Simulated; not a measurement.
# Tl chain started as a strip of triangles: period, moment and channels by functional, part 3 of 4

Aim: how far do the period, the moment and the conductance of the Tl chain started as a strip of triangles depend on the functional, the datasets and spin-orbit coupling, and at what cost?

DFT PBE, plane waves, PAW; relaxation of a chain's period (the session's first sound run).

So far, conductance of the lead as this run defines it (G₀): step 3 (the perfect wire, level PBE, cutoff 420 eV) 4.00; step 5 (r2SCAN, another cell, cutoff 500 eV) 4.00.

**6. Relaxing the period**

This step: DFT LDA, plane waves, PAW; relaxation of a chain's period.

The relaxation is repeated under another functional. LDA has no gradient terms and tends to overbind, so it marks the short end of the likely bond lengths.

File input.yaml:

```yaml
crystal:
  lattice:
    - [9.0, 0.0, 0.0]
    - [0.0, 7.5, 0.0]
    - [0.0, 0.0, 2.83765]
  atoms:
    - { symbol: Tl, position: [0.365311111, 0.5, 0.0], spin: 0.5 }
    - { symbol: Tl, position: [0.634688889, 0.5, 0.5], spin: 0.5 }
magnetization:
  spin_polarized: true
kpoints:
  mp_grid: { grid: [1, 1, 29] }
scf:
  occupations: { method: fermi_dirac, width: 0.05 }
hamiltonian:
  xc: lda
relax:
  cell: { fix: [a, b, alpha, beta, gamma] }
  max_steps: 60
```

Command:

```bash
dft run input.yaml --threads 4 --pin off --max-ram 8192MiB --backend cpu --events-out ev --progress --plain --runs-dir out
```

Numbers of over 12 decimals in the logs are rounded to 6 here.

Log:

```text
[...]
Crystal: 2 atoms, lattice volume = 191.541 Å³
Basis set: ecut = 420 eV, 3755 PW (Γ)
Bands: 18, of which v1, the nominal top of the filled ones, is band 13 counted from 1 (12 counted from 0)
Symmetry: 8 space group operations
[...]
k-points: 15 of 29
[...]
Starting moments: Σ|m| = 1 μB on 2 of 2 sites
[...]
0.000000       0.000000       0.018559
  P = ⅓ Tr σ = -0.1853 GPa (-1.853 kbar)
--- Relaxed structure (4 steps of the walk, 4 accepted, 1 SCFs on fresh bases) ---
[...]
cell:  # Å, volume = 195.9200 Å³
    - [9.0, 0.0, 0.0]
    - [0.0, 7.5, 0.0]
    - [0.0, 0.0, 2.902518]
  atoms:
    - { symbol: Tl, position: [0.337565, 0.5, 0.0] }
    - { symbol: Tl, position: [0.662435, 0.5, 0.500000] }
[key lines of the parts left out:]
SCF converged after 5 iterations
Magnetization: -0.0000 μB (13.0000 up, 13.0000 down)
Free energy (F): -22291.613112 eV
Fermi energy:    0.102381 eV
```

Run time: 12 s. Hardware: 4 threads of AMD EPYC 7R43, shared host; peak memory 0.52 GiB.

Relaxation path:

| step | energy less that of the first step (eV) | largest force component (eV/Å) | pressure (GPa) | volume (Å³) |
| --- | --- | --- | --- | --- |
| 1 | 0.0000 | 1.9777 | 2.25 | 191.54 |
| 2 | -0.4138 | 0.2496 | 0.25 | 194.10 |
| 3 | -0.4260 | 0.1112 | 0.02 | 195.02 |
| 4 | -0.4297 | 0.0058 | -0.18 | 195.92 |
| 5* | -0.4300 | 0.0059 | -0.19 | 195.92 |

Relaxation steps marked * repeat the geometry before them on a plane-wave basis chosen anew for their cell, so energy and pressure can jump there.

Forces are held to the 8 operations that the run works with; a distortion that breaks them can't arise in this run.

| cell as run | before | after | change |
| --- | --- | --- | --- |
| c (Å) | 2.838 | 2.903 | +2.3 % |

The atoms that moved most (Å, along periodic axes as changes of fractional coordinates times the final cell, across vacuum about the mean position):

| atom | dx | dy | dz | length |
| --- | --- | --- | --- | --- |
| Tl1 | -0.250 | 0.000 | 0.000 | 0.250 |
| Tl2 | 0.250 | 0.000 | 0.000 | 0.250 |

The relaxed structure:

```xyz
2
Lattice="9.0000 0.0000 0.0000 0.0000 7.5000 0.0000 0.0000 0.0000 2.9025" Properties=species:S:1:pos:R:3
Tl    3.0381    3.7500    0.0000
Tl    5.9619    3.7500    1.4513
```

The cell's length comes to 2.903 Å, -5.1 % against the first run, with no moment.

**7. Bands of the perfect wire, level LDA, cutoff 420 eV**

This step: DFT LDA, plane waves, PAW; channels and complex bands of a perfect chain.

The channels are counted again under LDA, at the period that it gave.

File input.yaml:

```yaml
crystal:
  lattice:
    - [9.0, 0.0, 0.0]
    - [0.0, 7.5, 0.0]
    - [0.0, 0.0, 2.9025183472]
  atoms:
    - { symbol: Tl, position: [0.33756485, 0.5, 0.0] }
    - { symbol: Tl, position: [0.66243515, 0.5, 0.5] }
kpoints:
  mp_grid: { grid: [1, 1, 28] }
  band_path: { path: ["Γ", Z], npoints: 60 }
scf:
  occupations: { method: fermi_dirac, width: 0.05 }
hamiltonian:
  xc: lda
output:
  transmission:
    e_range: [-2, 2]
    de: 0.035
    kmesh: [1, 1]
    reduced_basis: true
    leads: [[0, 0]]
  dos: { projected: true, e_range: [-6, 4] }
```

Log:

```text
[...]
Crystal: 2 atoms, lattice volume = 195.920 Å³
Basis set: ecut = 420 eV, 3823 PW (Γ)
Bands: 17, of which v1, the nominal top of the filled ones, is band 13 counted from 1 (12 counted from 0)
Symmetry: 8 space group operations
[...]
k-points: 15 of 28
[...]
k-point 14: bands = [... 9 lower, -10.7489, -3.2976, -3.2976, -0.6717, -0.6717, 3.8692, 3.8692, 4.2898]
--- Transmission ---
  basis      : 595 plane waves across, 4 finite elements along
  points     : 1, standing for a mesh of 1 x 1
[...]
crystal 0  : Tl2, at the sites [0, 0], period 2.9025 Å: whole cells are its period
[...]
filled         : 11.3 meV over the level at which it is neutral
    channels       : 4.000000e0 a spin
[...]
[key lines of the parts left out:]
SCF converged after 6 iterations
Free energy (F): -22291.598995 eV
Fermi energy:    0.084605 eV
```

Elapsed: 33 s, on 4 threads; peak memory 0.74 GiB.

At the computed energy nearest the Fermi level there are 4 channels a spin, and the thermal average gives 4.00 G₀.

**8. Relaxing the period**

This step: DFT PBEsol, plane waves, PAW; relaxation of a chain's period.

The relaxation is repeated under another functional. PBEsol weakens PBE's gradient terms and usually lands between LDA and PBE.

File input.yaml:

```yaml
crystal:
  lattice:
    - [9.0, 0.0, 0.0]
    - [0.0, 7.5, 0.0]
    - [0.0, 0.0, 2.83765]
  atoms:
    - { symbol: Tl, position: [0.365311111, 0.5, 0.0], spin: 0.5 }
    - { symbol: Tl, position: [0.634688889, 0.5, 0.5], spin: 0.5 }
magnetization:
  spin_polarized: true
kpoints:
  mp_grid: { grid: [1, 1, 29] }
scf:
  occupations: { method: fermi_dirac, width: 0.05 }
hamiltonian:
  xc: pbesol
relax:
  cell: { fix: [a, b, alpha, beta, gamma] }
  max_steps: 60
```

Log:

```text
[...]
Crystal: 2 atoms, lattice volume = 191.541 Å³
Basis set: ecut = 420 eV, 3755 PW (Γ), exchange–correlation on 128×108×40 points (8 copies of the dense FFT grid, shifted against one another)
Bands: 18, of which v1, the nominal top of the filled ones, is band 13 counted from 1 (12 counted from 0)
Symmetry: 8 space group operations
[...]
0.000000       0.239937       0.000000
        0.000000       0.000000      -0.029549
  P = ⅓ Tr σ = -0.1951 GPa (-1.951 kbar)
--- Relaxed structure (5 steps of the walk, 5 accepted, 1 SCFs on fresh bases) ---
[...]
cell:  # Å, volume = 199.3999 Å³
    - [9.0, 0.0, 0.0]
    - [0.0, 7.5, 0.0]
    - [0.0, 0.0, 2.954073]
  atoms:
    - { symbol: Tl, position: [0.333863, 0.5, 0.0] }
    - { symbol: Tl, position: [0.666137, 0.5, 0.5] }
[key lines of the parts left out:]
SCF converged after 6 iterations
Magnetization: -0.0000 μB (13.0000 up, 13.0000 down)
Free energy (F): -22589.974156 eV
Fermi energy:    0.304383 eV
```

Wall time 16 s (4 threads); peak memory 0.55 GiB.

Step by step:

| step | energy less that of the first step (eV) | largest force component (eV/Å) | pressure (GPa) | volume (Å³) |
| --- | --- | --- | --- | --- |
| 1 | 0.0000 | 2.1975 | 2.71 | 191.54 |
| 2 | -0.5030 | 0.3817 | 0.59 | 194.60 |
| 3 | -0.5368 | 0.1796 | 0.19 | 196.73 |
| 4 | -0.5495 | 0.0185 | -0.18 | 198.89 |
| 5 | -0.5497 | 0.0040 | -0.19 | 199.40 |
| 6* | -0.5502 | 0.0040 | -0.20 | 199.40 |

Relaxation steps marked * repeat the geometry before them on a plane-wave basis chosen anew for their cell, so energy and pressure can jump there.

Forces are held to the 8 operations that the run works with; a distortion that breaks them can't arise in this run.

| cell as run | before | after | change |
| --- | --- | --- | --- |
| c (Å) | 2.838 | 2.954 | +4.1 % |

The atoms that moved most (Å, along periodic axes as changes of fractional coordinates times the final cell, across vacuum about the mean position):

| atom | dx | dy | dz | length |
| --- | --- | --- | --- | --- |
| Tl1 | -0.283 | 0.000 | 0.000 | 0.283 |
| Tl2 | 0.283 | 0.000 | 0.000 | 0.283 |

The relaxed structure:

```xyz
2
Lattice="9.0000 0.0000 0.0000 0.0000 7.5000 0.0000 0.0000 0.0000 2.9541" Properties=species:S:1:pos:R:3
Tl    3.0048    3.7500    0.0000
Tl    5.9952    3.7500    1.4770
```

The cell's length comes to 2.954 Å, -3.4 % against the first run, with no moment.

**9. The perfect wire, level PBEsol, cutoff 420 eV**

This step: DFT PBEsol, plane waves, PAW; channels and complex bands of a perfect chain.

The channels are counted again under PBEsol, at the period that it gave.

File input.yaml:

```yaml
crystal:
  lattice:
    - [9.0, 0.0, 0.0]
    - [0.0, 7.5, 0.0]
    - [0.0, 0.0, 2.9540730563]
  atoms:
    - { symbol: Tl, position: [0.333862513, 0.5, 0.0] }
    - { symbol: Tl, position: [0.666137487, 0.5, 0.5] }
kpoints:
  mp_grid: { grid: [1, 1, 28] }
  band_path: { path: ["Γ", Z], npoints: 60 }
scf:
  occupations: { method: fermi_dirac, width: 0.05 }
hamiltonian:
  xc: pbesol
output:
  transmission:
    e_range: [-2, 2]
    de: 0.035
    kmesh: [1, 1]
    reduced_basis: true
    leads: [[0, 0]]
  dos: { projected: true, e_range: [-6, 4] }
```

Log:

```text
[...]
Crystal: 2 atoms, lattice volume = 199.400 Å³
Basis set: ecut = 420 eV, 3871 PW (Γ)
Bands: 17, of which v1, the nominal top of the filled ones, is band 13 counted from 1 (12 counted from 0)
Symmetry: 8 space group operations
[...]
k-points: 15 of 28
[...]
k-point 14: bands = [... 9 lower, -10.6329, -3.1879, -3.1879, -0.4953, -0.4953, 3.9754, 3.9754, 4.3040]
--- Transmission ---
  basis      : 595 plane waves across, 4 finite elements along
  points     : 1, standing for a mesh of 1 x 1
[...]
crystal 0  : Tl2, at the sites [0, 0], period 2.9541 Å: whole cells are its period
[...]
filled         : 10.5 meV under the level at which it is neutral
    channels       : 4.000000e0 a spin
[...]
[key lines of the parts left out:]
SCF converged after 7 iterations
Free energy (F): -22589.966382 eV
Fermi energy:    0.265501 eV
```

The job ended after 43 s (4 threads; peak memory 0.79 GiB).

The open channels of the lead, one spin by energy, zero at the Fermi level:

energy (eV), open channels of the lead, one spin and a bar:
```
   -1.195       0.00 
   -0.985       2.00 ############
   -0.810       3.00 ##################
   -0.600       3.00 ##################
   -0.390       4.00 ########################
   -0.215       4.00 ########################
   -0.005       4.00 ########################
    0.205       4.00 ########################
    0.415       4.00 ########################
    0.590       4.00 ########################
    0.800       4.00 ########################
    1.010       4.00 ########################
    1.185       5.00 ##############################
    1.395       5.00 ##############################
    1.605       5.00 ##############################
    1.815       3.00 ##################
```

At the computed energy nearest the Fermi level there are 4 channels a spin, and the thermal average gives 4.00 G₀.

**10. Comparing the runs**

Times are for 4 threads of AMD EPYC 7R43, shared host. Results by setting:

| no. | level | conductance of the lead as this run defines it (G₀) | time | memory (GiB) |
| --- | --- | --- | --- | --- |
| 1 | PBE | 4.000 | 69 s | 0.73 |
| 2 | r2SCAN | 4.000 | 49 s | 1.1 |
| 3 | LDA | 4.000 | 33 s | 0.74 |
| 4 | PBEsol | 4.000 | 43 s | 0.79 |

**11. Relaxation of atoms and period, cutoff 1800 eV**

This step: DFT PBE, plane waves, PAW (JTH); relaxation of a chain's period.

The same functional on other atomic datasets tests how far the result hangs on the treatment of the cores. Against the first PBE run of this kind, the cutoff is 1800 eV against 420.

File input.yaml:

```yaml
crystal:
  lattice:
    - [9.0, 0.0, 0.0]
    - [0.0, 7.5, 0.0]
    - [0.0, 0.0, 2.83765]
  atoms:
    - { symbol: Tl, position: [0.365311111, 0.5, 0.0], spin: 0.5 }
    - { symbol: Tl, position: [0.634688889, 0.5, 0.5], spin: 0.5 }
magnetization:
  spin_polarized: true
kpoints:
  mp_grid: { grid: [1, 1, 29] }
scf:
  occupations: { method: fermi_dirac, width: 0.05 }
hamiltonian:
  xc: pbe
  pseudopotentials: { kind: paw, source: jth }
relax:
  cell: { fix: [a, b, alpha, beta, gamma] }
  max_steps: 60
```

Log:

```text
[...]
0.000000       0.211554       0.000000
        0.000000       0.000000      -0.012951
  P = ⅓ Tr σ = -0.2125 GPa (-2.125 kbar)
--- Relaxed structure (6 steps of the walk, 6 accepted, 1 SCFs on fresh bases) ---
[...]
cell:  # Å, volume = 206.2520 Å³
    - [9.0, 0.0, 0.0]
    - [0.0, 7.5, 0.0]
    - [0.0, 0.0, 3.055585]
  atoms:
    - { symbol: Tl, position: [0.324327, 0.5, 0.0] }
    - { symbol: Tl, position: [0.675673, 0.5, 0.5] }
[key lines of the parts left out:]
SCF converged after 7 iterations
Magnetization: -0.0000 μB (13.0000 up, 13.0000 down)
Free energy (F): -22768.514992 eV
Fermi energy:    0.171103 eV
```

The job ended after 3.1 min (4 threads; peak memory 2.3 GiB; 9.4 min of CPU time).

The cell's length comes to 3.056 Å, -0.1 % against the first run, with no moment.

**12. Relaxing the period**

This step: DFT PBE, plane waves, PAW; relaxation of a chain's period.

No moment formed, so a run without spin should agree; this checks it and saves time.

input.yaml, the sections that differ from step 11:

```yaml
crystal:
  lattice:
    - [9.0, 0.0, 0.0]
    - [0.0, 7.5, 0.0]
    - [0.0, 0.0, 2.83765]
  atoms:
    - { symbol: Tl, position: [0.365311111, 0.5, 0.0] }
    - { symbol: Tl, position: [0.634688889, 0.5, 0.5] }
hamiltonian:
  xc: pbe
# kpoints, scf, relax: as in step 11
# magnetization: removed
```

Log:

```text
[...]
Crystal: 2 atoms, lattice volume = 191.541 Å³
Basis set: ecut = 420 eV, 3755 PW (Γ), exchange–correlation on 128×108×40 points (8 copies of the dense FFT grid, shifted against one another)
Bands: 17, of which v1, the nominal top of the filled ones, is band 13 counted from 1 (12 counted from 0)
Symmetry: 8 space group operations
[...]
k-points: 15 of 29
[...]
-0.836547       0.000000       0.000000
        0.000000       0.211035       0.000000
        0.000000       0.000000      -0.018715
  P = ⅓ Tr σ = -0.2147 GPa (-2.147 kbar)
--- Relaxed structure (6 steps of the walk, 6 accepted, 1 SCFs on fresh bases) ---
[...]
cell:  # Å, volume = 206.3625 Å³
    - [9.0, 0.0, 0.0]
    - [0.0, 7.5, 0.0]
    - [0.0, 0.0, 3.057221]
  atoms:
    - { symbol: Tl, position: [0.324278, 0.5, 0.0] }
    - { symbol: Tl, position: [0.675722, 0.5, 0.5] }
[key lines of the parts left out:]
SCF converged after 6 iterations
Free energy (F): -22887.248364 eV
Fermi energy:    0.345162 eV
```

Wall time 8 s (4 threads); peak memory 0.52 GiB.

The cell's length comes to 3.057 Å, +0.0 % against the first run, with spin left out.

**13. Side by side**

Times are for 4 threads of AMD EPYC 7R43, shared host. Results by setting:

| no. | level | cell length along the wire (Å) | time | memory (GiB) |
| --- | --- | --- | --- | --- |
| 1 | PBE | 3.057 | 30 s | 0.55 |
| 2 | r2SCAN | 2.981 | 97 s | 1.0 |
| 3 | LDA | 2.903 | 12 s | 0.52 |
| 4 | PBEsol | 2.954 | 16 s | 0.55 |
| 5 | PBE, JTH files | 3.056 | 3.1 min | 2.3 |
| 6 | PBE, no spin | 3.057 | 8 s | 0.52 |

(Continued in part 4 of 4.)

[Logs are printed without paths, hosts, clocks, repeated set-up lines and the standing remarks that a program may print on its own settings, such as how far it seeks lower states.]

[Hosts, paths, dates, database ids (printed as entryN), source tags and the programs' standing remarks are cut or masked in the printed files.]
